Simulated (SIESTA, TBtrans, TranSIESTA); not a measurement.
# Green-function transport: Cr chain with an N atom bridging one bond, part 4 of 6

Wanted: T(E) and the current-voltage curve of Cr chain with an N atom bridging one bond. The current runs along the third cell vector; the first and last atoms are layers of the leads.

SIESTA 5.4.2, TranSIESTA 5.4.2 and TBtrans 5.4.2; LDA, numerical atomic orbitals (DZP), PseudoDojo norm-conserving files converted to PSML; Green functions with half-infinite leads (the session's first sound run).

So far, conductance (G₀): step 4 (T(E) at 0 V) 1.69.

### 5. The open system under bias, bias 0.3 V

This step: LDA, numerical atomic orbitals (DZP), PseudoDojo norm-conserving files converted to PSML; open system by non-equilibrium Green functions (TranSIESTA 5.4.2).

The lower lead's level is set to +0.15 eV and the upper one's to -0.15 eV. The run starts from the density of the voltage before, since a large jump in bias often fails to converge.

The input, DEV.fdf:

```
SystemLabel DEV
NumberOfAtoms 13
NumberOfSpecies 2
%block ChemicalSpeciesLabel
  1 24 Cr
  2 7 N
%endblock ChemicalSpeciesLabel
LatticeConstant 1.0 Ang
%block LatticeVectors
  9.000000 0.000000 0.000000
  0.000000 9.000000 0.000000
  0.000000 0.000000 29.000000
%endblock LatticeVectors
AtomicCoordinatesFormat Ang
%block AtomicCoordinatesAndAtomicSpecies
  4.500000 4.500000 1.200000 1
  4.500000 4.500000 3.600000 1
  4.500000 4.500000 6.000000 1
  4.500000 4.500000 8.400000 1
  4.500000 4.500000 10.800000 1
  4.500000 4.500000 13.200000 1
  5.650218 4.500000 14.500000 2
  4.500000 4.500000 15.800000 1
  4.500000 4.500000 18.200000 1
  4.500000 4.500000 20.600000 1
  4.500000 4.500000 23.000000 1
  4.500000 4.500000 25.400000 1
  4.500000 4.500000 27.800000 1
%endblock AtomicCoordinatesAndAtomicSpecies
%block DM.InitSpin
  1 4.00
  2 4.00
  3 4.00
  4 4.00
  5 4.00
  6 4.00
  8 4.00
  9 4.00
  10 4.00
  11 4.00
  12 4.00
  13 4.00
%endblock DM.InitSpin
XC.Functional LDA
XC.Authors PW92
PAO.BasisSize DZP
PAO.EnergyShift 0.01 Ry
PAO.SplitNorm 0.15
Mesh.Cutoff 300 Ry
ElectronicTemperature 300 K
Spin polarized
MaxSCFIterations 120
SCF.MustConverge true
SCF.DM.Tolerance 0.002
SCF.H.Tolerance 0.03 eV
TS.SCF.DM.Tolerance 0.0001
TS.SCF.H.Tolerance 3.675e-04 Ry
SCF.Mixer.Method Pulay
SCF.Mixer.Weight 0.05
SCF.Mixer.History 4
WriteMullikenPop 1
%block kgrid.MonkhorstPack
  1 0 0 0.0
  0 1 0 0.0
  0 0 6 0.0
%endblock kgrid.MonkhorstPack
%block TS.Elecs
  Left
  Right
%endblock TS.Elecs
%block TS.Elec.Left
  HS ELEC.TSHS
  DM-init bulk
  chemical-potential Left
  semi-inf-direction -A3
  electrode-position 1
  bulk true
  Eta 0.0001 eV
  Out-of-core true
  tbt.Out-of-core false
%endblock TS.Elec.Left
%block TS.Elec.Right
  HS ELEC.TSHS
  DM-init bulk
  chemical-potential Right
  semi-inf-direction +A3
  electrode-position end -1
  bulk true
  Eta 0.0001 eV
  Out-of-core true
  tbt.Out-of-core false
%endblock TS.Elec.Right
%block TS.ChemPots
  Left
  Right
%endblock TS.ChemPots
%block TS.ChemPot.Left
  mu V/2
  contour.eq
    begin
      C-Left
      T-Left
    end
%endblock TS.ChemPot.Left
%block TS.Contour.C-Left
  part circle
  from -90.0 eV + V/2 to -10 kT + V/2
  points 40
  method g-legendre
%endblock TS.Contour.C-Left
%block TS.Contour.T-Left
  part tail
  from prev to inf
  points 10
  method g-fermi
%endblock TS.Contour.T-Left
%block TS.ChemPot.Right
  mu -V/2
  contour.eq
    begin
      C-Right
      T-Right
    end
%endblock TS.ChemPot.Right
%block TS.Contour.C-Right
  part circle
  from -90.0 eV - V/2 to -10 kT - V/2
  points 40
  method g-legendre
%endblock TS.Contour.C-Right
%block TS.Contour.T-Right
  part tail
  from prev to inf
  points 10
  method g-fermi
%endblock TS.Contour.T-Right
TS.Elecs.Neglect.Principal true
TS.Contours.Eq.Pole 2.5 eV
%block TS.Contours.nEq
  neq
%endblock TS.Contours.nEq
%block TS.Contour.nEq.neq
  part line
  from -|V|/2 - 5 kT to |V|/2 + 5 kT
  delta 0.02 eV
  method mid-rule
%endblock TS.Contour.nEq.neq
SaveElectrostaticPotential true
DM.UseSaveDM true
SolutionMethod transiesta
TS.Voltage 0.3 eV
TS.SCF.dQ.Converge false
TS.Contours.nEq.Eta 0.005 eV
```

Run with:

```bash
> OMP_NUM_THREADS=1 mpirun -n 4 siesta DEV.fdf > main.scf0.3.out
```

What it wrote:

```text
[set-up: chosen lines alone; mixer, timer, moment and ruler lines and repeats of a warning are left out throughout]
                           *  WELCOME TO SIESTA  *
reinit: Reading from file DEV.fdf
reinit: System Label: DEV
Semicore shell(s) with  8 electrons included in the valence for Cr
# WARNING: This information might be incomplete!
siesta: System type = chain
initatomlists: Number of atoms, orbitals, and projectors:     13   241   224
redata: Spin configuration                          = collinear
redata: Mesh Cutoff                                 =   300.0000 Ry
redata: Max. number of SCF Iter                     =      120
Total number of electrons:   173.000000
siesta: k-grid: Number of k-points = 4
ts: Voltage                                         =    0.3000 Volts
ts: Electronic temperature                          =  300.000000 K
ts: Solution method                                 =    BTD
ts:           >> Electrodes <<
ts: >> Left
ts:   Semi-infinite direction for electrode         = negative wrt. E3
ts:   Chemical shift                                =    0.150000 eV
ts:   Electronic temperature                        =  300.000000 K
ts:   Bulk H, S in electrode region                 =    T
ts: >> Right
ts:   Semi-infinite direction for electrode         = positive wrt. E3
ts:   Chemical shift                                =   -0.150000 eV
ts:   Electronic temperature                        =  300.000000 K
ts:   Bulk H, S in electrode region                 =    T
ts:            >> Residual contour <<
ts:    Number of poles                              =   16
ts:    Number of poles                              =   16
ts:          >> Equilibrium contour <<
ts:         >> non-Equilibrium contour <<
 Left principal cell is perfect!
 Right principal cell is perfect!
Attempting to read DM, EDM from TSDE file... Succeeded...
                     *  WELCOME TO TRANSIESTA  *
InitMesh: MESH = 96 x 96 x 320 = 2949120
InitMesh: Mesh cutoff (required, used) =   300.000   314.456 Ry
[...]
transiesta: Charge distribution, target =    173.00000
Total charge                  [Q]  :    115.29629     57.72333    173.01963
Device                        [D]  :     38.80964     21.52488
Left                          [E1] :    37.59390     17.70159
Left                 / device [C1] :     0.42987      0.26494
Right                         [E2] :    37.59390     17.70159
Right                / device [C2] :     0.42987      0.26494
Other                         [O]  :      0.43911      0.26539
Excess charge                [dQ]  :  1.96271E-02
ts-q:         D        E1        C1        E2        C2         dQ    Qup-Qdn
ts-q:    60.435    55.295     0.722    55.295     0.627  0.793E-01  0.577E+02
[...]
iscf     Eharris(eV)        E_KS(eV)     FreeEng(eV)     dDmax    Ef(eV) dHmax(eV)
ts-scf:    1   -36287.693791   -36288.167909   -36288.167909  0.050683 -3.409985  1.372012
ts-q:    60.295    55.295     0.709    55.295     0.653 -0.470E-01  0.576E+02
ts-scf:    2   -36287.300919   -36287.774914   -36287.774914  0.010948 -3.409985  0.680694
ts-q:    60.354    55.295     0.707    55.295     0.670  0.270E-01  0.576E+02
ts-scf:    3   -36288.997229   -36288.393389   -36288.393389  0.007091 -3.409985  0.523215
ts-q:    60.333    55.295     0.702    55.295     0.679  0.100E-01  0.576E+02
ts-scf:    4   -36288.373489   -36288.384636   -36288.384636  0.003464 -3.409985  0.251980
ts-q:    60.335    55.295     0.698    55.295     0.688  0.166E-01  0.576E+02
ts-scf:    5   -36288.577446   -36288.481238   -36288.481238  0.003413 -3.409985  0.170570
ts-q:    60.336    55.295     0.697    55.295     0.690  0.184E-01  0.576E+02
ts-scf:    6   -36288.501351   -36288.491432   -36288.491432  0.002102 -3.409985  0.068014
[... cut ...]
[...]
ts-q:    60.338    55.295     0.696    55.295     0.691  0.195E-01  0.576E+02
ts-scf:    9   -36288.406211   -36288.430944   -36288.430944  0.000477 -3.409985  0.026960
ts-q:    60.338    55.295     0.695    55.295     0.690  0.191E-01  0.576E+02
ts-scf:   10   -36288.355423   -36288.393172   -36288.393172  0.000543 -3.409985  0.013711
ts-q:    60.338    55.295     0.695    55.295     0.690  0.191E-01  0.576E+02
ts-scf:   11   -36288.363665   -36288.378407   -36288.378407  0.000441 -3.409985  0.008640
ts-q:    60.338    55.295     0.695    55.295     0.690  0.190E-01  0.576E+02
ts-scf:   12   -36288.386838   -36288.382618   -36288.382618  0.000163 -3.409985  0.007101
ts-q:    60.338    55.295     0.695    55.295     0.690  0.189E-01  0.576E+02
ts-scf:   13   -36288.416656   -36288.399637   -36288.399637  0.000380 -3.409985  0.005699
ts-q:    60.338    55.295     0.695    55.295     0.690  0.188E-01  0.576E+02
ts-scf:   14   -36288.396911   -36288.398271   -36288.398271  0.000240 -3.409985  0.004120
ts-q:    60.338    55.295     0.695    55.295     0.690  0.189E-01  0.576E+02
ts-scf:   15   -36288.408599   -36288.403439   -36288.403439  0.000166 -3.409985  0.004751
ts-q:    60.338    55.295     0.695    55.295     0.690  0.189E-01  0.576E+02
ts-scf:   16   -36288.397497   -36288.400468   -36288.400468  0.000217 -3.409985  0.002982
ts-q:    60.338    55.295     0.695    55.295     0.690  0.189E-01  0.576E+02
ts-scf:   17   -36288.395886   -36288.398178   -36288.398178  0.000163 -3.409985  0.002508
ts-q:    60.338    55.295     0.695    55.295     0.690  0.189E-01  0.576E+02
ts-scf:   18   -36288.393954   -36288.396067   -36288.396067  0.000273 -3.409985  0.001961
ts-q:    60.338    55.295     0.695    55.295     0.690  0.190E-01  0.576E+02
ts-scf:   19   -36288.398571   -36288.397320   -36288.397320  0.000304 -3.409985  0.001694
ts-q:    60.338    55.295     0.695    55.295     0.690  0.189E-01  0.576E+02
ts-scf:   20   -36288.394649   -36288.395984   -36288.395984  0.000062 -3.409985  0.001577
SCF Convergence by DM+H criterion
max |DM_out - DM_in|         :     0.0000623752
max |H_out - H_in|      (eV) :     0.0015768844
     Q(TS) - Q(dev)          :     0.0189471897
SCF cycle converged after 20 iterations
[...]
siesta: E_KS(eV) =           -29255.9111
[...]
Max    1.744370    constrained
[...]
Max    1.744370    constrained
[...]
transiesta: Charge distribution, target =    173.00000
Total charge                  [Q]  :    115.31285     57.70610    173.01895
Device                        [D]  :     38.83385     21.50462
Left                          [E1] :    37.59390     17.70159
Left                 / device [C1] :     0.43777      0.25732
Right                         [E2] :    37.59390     17.70159
Right                / device [C2] :     0.41431      0.27558
Other                         [O]  :      0.43911      0.26539
Excess charge                [dQ]  :  1.89472E-02
[...]
siesta: Final energy (eV):
siesta:  Band Struct. =   -5413.085331
siesta:       Kinetic =   13074.378761
siesta:       Hartree =   23159.369737
siesta:         Edftu =       0.000000
siesta:       Eso     =       0.000000
siesta:    Ext. field =       0.000000
siesta:         Exch. =   -4005.499515
siesta:         Corr. =    -353.756701
siesta:     Bulk bias =       0.000000
siesta:   Exch.-corr. =   -4359.256216
siesta:  Ion-electron =  -60323.608795
siesta:       Ion-ion =    -806.794636
siesta:       Ekinion =       0.000000
siesta: D3 dispersion =       0.000000
siesta:         Total =  -29255.911149
ts:         E-dN  =       1.299794
ts:     Band Stru =   -1851.435104
ts:       Kinetic =    4472.339892
ts:      Ion-elec =  -58754.054762
ts:         Total =  -36288.395984
siesta:         Fermi =      -3.409985
siesta: Atomic forces (eV/Ang):
siesta:      1    0.000009    0.000000   -0.106456
siesta:      2    0.000085    0.000000    0.012458
siesta:      3    0.010154    0.000000    0.106380
siesta:      4   -0.051544    0.000000    0.324097
siesta:      5    0.146898    0.000000   -0.203972
siesta:      6    0.501266    0.000000    1.744370
siesta:      7   -1.155084    0.000000   -0.115674
siesta:      8    0.468882    0.000000   -1.690835
siesta:      9    0.101666    0.000000   -0.952509
siesta:     10   -0.031692    0.000000    0.840045
siesta:     11    0.007916    0.000000    0.041427
siesta:     12    0.000082   -0.000000   -0.014250
siesta:     13    0.000008    0.000000   -0.074890
siesta: ----------------------------------------
siesta:    Tot   -0.001354    0.000000   -0.089809
[...]
WARNING: BASIS_ENTHALPY and BASIS_HARRIS_ENTHALPY files are deprecated. They will be removed in future releases.
[...]
Mulliken Atomic Populations:
Atom #   charge [q] valence [e]      Sz [e]  Species
     1     0.000000   14.000000    5.016506  Cr
     2    -0.000001   14.000001    5.016506  Cr
     3    -0.001154   14.001154    5.018175  Cr
     4     0.005864   13.994136    5.018206  Cr
     5     0.057931   13.942069    4.952816  Cr
     6     0.120831   13.879169    3.986827  Cr
     7    -0.387014    5.387014   -0.472260  N
     8     0.119739   13.880261    4.053436  Cr
     9     0.057548   13.942452    4.968007  Cr
    10     0.006467   13.993533    4.998335  Cr
    11     0.000842   13.999158    5.017188  Cr
    12    -0.000000   14.000000    5.016507  Cr
    13    -0.000000   14.000000    5.016506  Cr
-------------------------------------------
 Total    -0.018947               57.606755
[...]
dhscf: Vacuum level (max, mean) =    0.995161    0.191107 eV
[...]
Job completed
Job completed
```

It took 24 s on 4 MPI ranks of Arm Neoverse V1, shared host; peak memory 1.1 GiB.

This step gave:

```yaml
excess_charge_of_the_open_region: 0.0189 e
```

Electrostatic, mean over the points within 1.5 Å of the atoms' projections. Table of potential energy less that at 0 V, bias 0.3 V by z:

| z (Å) | potential energy less that at 0 V, bias 0.3 V (eV) |
| --- | --- |
| 0 | 0.150 |
| 1 | 0.147 |
| 2 | 0.144 |
| 3 | 0.141 |
| 4 | 0.138 |
| 5 | 0.137 |
| 6 | 0.138 |
| 7 | 0.144 |
| 8 | 0.157 |
| 9 | 0.144 |
| 10 | 0.0871 |
| 11 | 0.0272 |
| 12 | 0.0371 |
| 13 | 0.0103 |
| 14 | 0.0192 |
| 15 | 0.0306 |
| 16 | 0.0159 |
| 17 | -0.0397 |
| 18 | -0.00576 |
| 19 | -0.0936 |
| 20 | -0.163 |
| 21 | -0.160 |
| 22 | -0.147 |
| 23 | -0.141 |
| 24 | -0.139 |
| 25 | -0.140 |
| 26 | -0.142 |
| 27 | -0.145 |
| 28 | -0.148 |

Mulliken moment by atom:

| atom | Mulliken moment (μB) |
| --- | --- |
| Cr1 | 5.02 |
| Cr2 | 5.02 |
| Cr3 | 5.02 |
| Cr4 | 5.02 |
| Cr5 | 4.95 |
| Cr6 | 3.99 |
| N7 | -0.47 |
| Cr8 | 4.05 |
| Cr9 | 4.97 |
| Cr10 | 5.00 |
| Cr11 | 5.02 |
| Cr12 | 5.02 |
| Cr13 | 5.02 |

The open region is not held to a fixed charge; it ends 0.019 electron over neutrality, which is small. Over a third of the bias falls in the electrode layers or within 2 Å of them; a longer scattering region was not tried.

### 6. Transmission and current under bias, bias 0.3 V

This step: LDA, numerical atomic orbitals (DZP), PseudoDojo norm-conserving files converted to PSML; open system by non-equilibrium Green functions (TBtrans 5.4.2).

The transmission is formed anew from the Hamiltonian under bias, and the current is its integral weighted by the difference of the leads' Fermi functions.

The input, TBT.fdf:

```
TS.Voltage 0.3 eV
%block TBT.k
  1 0 0 0.0
  0 1 0 0.0
  0 0 1 0.0
%endblock TBT.k
%block TBT.Contour.line
  from -2.0125 eV to 2.0125 eV
  delta 0.025 eV
  method mid-rule
%endblock TBT.Contour.line
TBT.T.Bulk true
TBT.DOS.Gf true
TBT.T.Eig 3
TBT.Elecs.Eta 0.0001 eV
TBT.DOS.A true
TBT.Current.Orb true
%include DEV.fdf
```

Run with:

```bash
> OMP_NUM_THREADS=1 mpirun -n 4 tbtrans TBT.fdf > main.tbt0.3.out
```

What it wrote:

```text
[set-up: chosen lines alone; mixer, timer, moment and ruler lines and repeats of a warning are left out throughout]
                           *  WELCOME TO TBtrans  *
reinit: Reading from file TBT.fdf
reinit: System Label: DEV
tbt: Number of transport k-points = 1
tbt: Electronic temperature (reference)             =  300.0000 K
tbt: Voltage                                        =    0.3000 Volts
tbt:           >> Electrodes <<
tbt: >> Left
tbt:   Chemical shift                               =    0.150000 eV
tbt:   Electronic temperature                       =  300.000000 K
tbt:   Electrode self-energy imaginary Eta          =  0.1000E-03 eV
tbt: >> Right
tbt:   Chemical shift                               =   -0.150000 eV
tbt:   Electronic temperature                       =  300.000000 K
tbt:   Electrode self-energy imaginary Eta          =  0.1000E-03 eV
ts:              >> TBtrans contour <<
 Left principal cell is perfect!
 Right principal cell is perfect!
Region (5): [A]-device
  [ 5 -- 9 ]
  [ 1 -- 4 ]
  [ 5 -- 8 ]
  [ 10 -- 13 ]
  [ 6 -- 9 ]
Region (2): [TRI] device region
tbt: [memory] sum of electrode and sparse: 1.190 MB
tbt: Estimated file size of DEV.TBT_UP.nc: 4.492 MB
[...]
Currents (ensure entire Fermi function window):
Left -> Right, V [V] / I [A]: 0.300000     V / 0.247699E-04 A
Left -> Right, V [V] / P [W]: 0.300000     V / -.454828E-05 W
[...]
tbt: Estimated file size of DEV.TBT_DN.nc: 4.492 MB
[...]
Currents (ensure entire Fermi function window):
Left -> Right, V [V] / I [A]: 0.300000     V / 0.974913E-05 A
Left -> Right, V [V] / P [W]: 0.300000     V / -.136452E-05 W
```

Wall time 5.2 s (4 MPI ranks); peak memory 0.18 GiB.

This step gave:

```
transmission of spin up   : 2.614
transmission of spin down : 0.8490
current                   : 3.45e-5 A, both spins
```

Each spin; bias 0.3 V; set to 0 where a lead has no channel. Transmission against energy, zero at the mean Fermi level:

| energy (eV) | up | down |
| --- | --- | --- |
| -2.000 | 1.54 | 0 |
| -1.900 | 1.63 | 0.00115 |
| -1.800 | 1.69 | 7.2e-4 |
| -1.700 | 1.74 | 1.5e-4 |
| -1.600 | 1.80 | 5.2e-5 |
| -1.500 | 1.94 | 9.8e-4 |
| -1.400 | 2.23 | 0.00360 |
| -1.300 | 2.71 | 0.00869 |
| -1.200 | 3.85 | 0.0173 |
| -1.100 | 4.49 | 0.0306 |
| -1.000 | 4.77 | 0.0502 |
| -0.900 | 4.41 | 0.0781 |
| -0.800 | 3.20 | 0.116 |
| -0.700 | 3.32 | 0.168 |
| -0.600 | 3.40 | 0.234 |
| -0.500 | 3.48 | 0.316 |
| -0.400 | 3.61 | 0.414 |
| -0.300 | 2.84 | 0.523 |
| -0.200 | 2.85 | 0.638 |
| -0.100 | 2.85 | 0.750 |
| 0.000 | 2.61 | 0.849 |
| 0.100 | 0.914 | 0.927 |
| 0.200 | 0.879 | 0.978 |
| 0.300 | 0.844 | 0.999 |
| 0.400 | 0.804 | 0.987 |
| 0.500 | 0.791 | 0.946 |
| 0.600 | 0.781 | 0.902 |
| 0.700 | 0.779 | 0.822 |
| 0.800 | 0.815 | 1.87 |
| 0.900 | 0.905 | 2.15 |
| 1.000 | 0.880 | 2.28 |
| 1.100 | 0.586 | 2.37 |
| 1.200 | 1.24 | 2.43 |
| 1.300 | 1.31 | 2.47 |
| 1.350 | 1.33 | 2.47 |
| 1.400 | 1.33 | 2.47 |
| 1.500 | 1.34 | 2.45 |
| 1.600 | 1.33 | 2.41 |
| 1.700 | 1.32 | 2.35 |
| 1.800 | 1.31 | 2.28 |
| 1.900 | 1.30 | 2.20 |
| 2.000 | 1.28 | 1.99 |

The current is 34.5 μA for both spins, so I/V is 1.49 G0. TBtrans prints each spin apart.

### 7. Self-consistent junction under bias, bias 0.6 V

This step: LDA, numerical atomic orbitals (DZP), PseudoDojo norm-conserving files converted to PSML; open system by non-equilibrium Green functions (TranSIESTA 5.4.2).

The bias moves on to 0.6 V from the last converged density.

Edit DEV.fdf of step 5 so:

```diff
@@ -150,3 +150,3 @@
 SolutionMethod transiesta
-TS.Voltage 0.3 eV
+TS.Voltage 0.6 eV
 TS.SCF.dQ.Converge false
```

Run with:

```bash
> OMP_NUM_THREADS=1 mpirun -n 4 siesta DEV.fdf > main.scf0.6.out
```

What it wrote:

```text
[...]
initatomlists: Number of atoms, orbitals, and projectors:     13   241   224
siesta: k-grid: Number of k-points = 4
ts: Voltage                                         =    0.6000 Volts
Attempting to read DM, EDM from TSDE file... Succeeded...
InitMesh: MESH = 96 x 96 x 320 = 2949120
[...]
iscf     Eharris(eV)        E_KS(eV)     FreeEng(eV)     dDmax    Ef(eV) dHmax(eV)
[...]
ts-scf:   16   -36288.186405   -36288.186971   -36288.186971  0.000188 -3.409985  0.002406
ts-q:    60.359    55.295     0.687    55.295     0.678  0.199E-01  0.578E+02
[...]
ts-q:    60.359    55.295     0.687    55.295     0.678  0.200E-01  0.578E+02
ts-scf:   19   -36288.181707   -36288.181531   -36288.181531  0.000039 -3.409985  0.001754
[...]
SCF Convergence by DM+H criterion
max |DM_out - DM_in|         :     0.0000386002
max |H_out - H_in|      (eV) :     0.0017535673
     Q(TS) - Q(dev)          :     0.0199853338
SCF cycle converged after 19 iterations
Total charge                  [Q]  :    115.40123     57.61875    173.01999
Excess charge                [dQ]  :  1.99853E-02
siesta:         Total =  -29255.696695
siesta:         Fermi =      -3.409985
dhscf: Vacuum level (max, mean) =    1.066630    0.207179 eV
Job completed
```

The job ended after 24 s (4 MPI ranks; peak memory 1.1 GiB).

Electrostatic, mean over the points within 1.5 Å of the atoms' projections. The potential energy less that at 0 V, bias 0.6 V by z:

| z (Å) | potential energy less that at 0 V, bias 0.6 V (eV) |
| --- | --- |
| 0 | 0.300 |
| 1 | 0.294 |
| 2 | 0.288 |
| 3 | 0.282 |
| 4 | 0.277 |
| 5 | 0.273 |
| 6 | 0.273 |
| 7 | 0.279 |
| 8 | 0.293 |
| 9 | 0.277 |
| 10 | 0.220 |
| 11 | 0.158 |
| 12 | 0.129 |
| 13 | 0.119 |
| 14 | 0.119 |
| 15 | 0.110 |
| 16 | 0.0694 |
| 17 | -0.0922 |
| 18 | -0.00773 |
| 19 | -0.173 |
| 20 | -0.332 |
| 21 | -0.322 |
| 22 | -0.296 |
| 23 | -0.281 |
| 24 | -0.278 |
| 25 | -0.280 |
| 26 | -0.284 |
| 27 | -0.290 |
| 28 | -0.296 |

The open region is not held to a fixed charge; it ends 0.02 electron over neutrality, which is small. Over a third of the bias falls in the electrode layers or within 2 Å of them; a longer scattering region was not tried.

(Continued in part 5 of 6.)

[Logs are printed without paths, hosts, clocks, repeated set-up lines and the standing remarks that a program may print on its own settings, such as how far it seeks lower states.]

[Hosts, paths, dates, database ids (printed as entryN), source tags and the programs' standing remarks are cut or masked in the printed files.]

[The hand estimate by Mott's formula is printed only where it lies within 25 % of the full integral.]
